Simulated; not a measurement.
# Bi2Se3 quintuple layer bilayer, AA: dipole of the cell against applied field, fitted and tested on a withheld row

System: Bi2Se3 quintuple layer bilayer, AA, 6 Se and 4 Bi in the cell. Cell as run: a = 4.126, b = 4.126, c = 34.877 Å, angles 90.0, 90.0, 120.0°, 10 atoms. From the study “Bi2Se3 quintuple layer bilayer (AA) in a perpendicular field”.

Method: plane-wave DFT, PBE-D3(BJ), built-in PAW; response to a field along the normal, atoms held. The program's warnings: xc potential rough in thin density. Semilocal functionals give gaps that are too small, and excitons are not included. The field series itself is without spin-orbit coupling.

Computed values, one withheld:

```
applied field (V/Å)  dipole of the cell (e·Å)
               -0.3                    -0.440
               -0.1                         ?
                  0                     0.000
                0.1                     0.147
                0.5                     0.733
```

**Question.** What dipole of the cell should the row at applied field = -0.1 V/Å hold? Fit a suitable law to the other rows.

**Law.** In a weak field the induced dipole is proportional to the field, so the points should lie on a straight line whose intercept is the permanent dipole. In symbols, p = c0 + c1 F, with dipole of the cell in e·Å.

**Fit.** Least squares on 4 rows: the means are 0.075 for F and 0.11 for the value; the sums about the means are Sxx = 0.3275 and Sxy = 0.4802. So c1 = Sxy/Sxx = 1.46626 and c0 = 0.11 − c1 × 0.075 = 3.0534e-5.

| applied field (V/Å) | computed | fit | computed − fit |
| --- | --- | --- | --- |
| -0.3 | -0.440 | -0.4398 | -0.0002 |
| 0 | 0.000 | 0.0000 | 0.0000 |
| 0.1 | 0.147 | 0.1467 | 0.0003 |
| 0.5 | 0.733 | 0.7332 | -0.0002 |

The slope, 1.47 e Å²/V, is the response of the cell; times 14.40 eV Å it is a polarisability volume α of 21.1 Å³. Over the cell's area of 14.74 Å², 4πα/A = 18 Å, which in a slab model is d (1 − 1/ε).

**Prediction.** At applied field = -0.1 V/Å the law predicts -0.1466 e·Å. The computed value is -0.147 e·Å, within one unit of its last digit of the prediction. The row lies between fitted rows, so this is an interpolation. The miss is of the size of the rounding of the printed values.

Measured cost of this study's runs, whether or not they are used above (PBE-D3(BJ), Bi2Se3, 10 atoms, k-mesh 12×12×1, cutoff 420 eV), all on 4 threads of Arm Neoverse V1, shared host:

| run | runs | wall time |
| --- | --- | --- |
| SCF, bands and DOS | 2 | 1.9 to 2 min each |
| SCF and bands | 3 | 1.7 min each |

[Logs are printed without paths, hosts, clocks, repeated set-up lines and the standing remarks that a program may print on its own settings, such as how far it seeks lower states.]

[Hosts, paths, dates, database ids (printed as entryN), source tags and the programs' standing remarks are cut or masked in the printed files.]

[Maps of the electrostatic potential energy from the program leave out the sawtooth potential of an applied field or a dipole correction, so their vacuum need not be flat; planar profiles and work functions include it.]
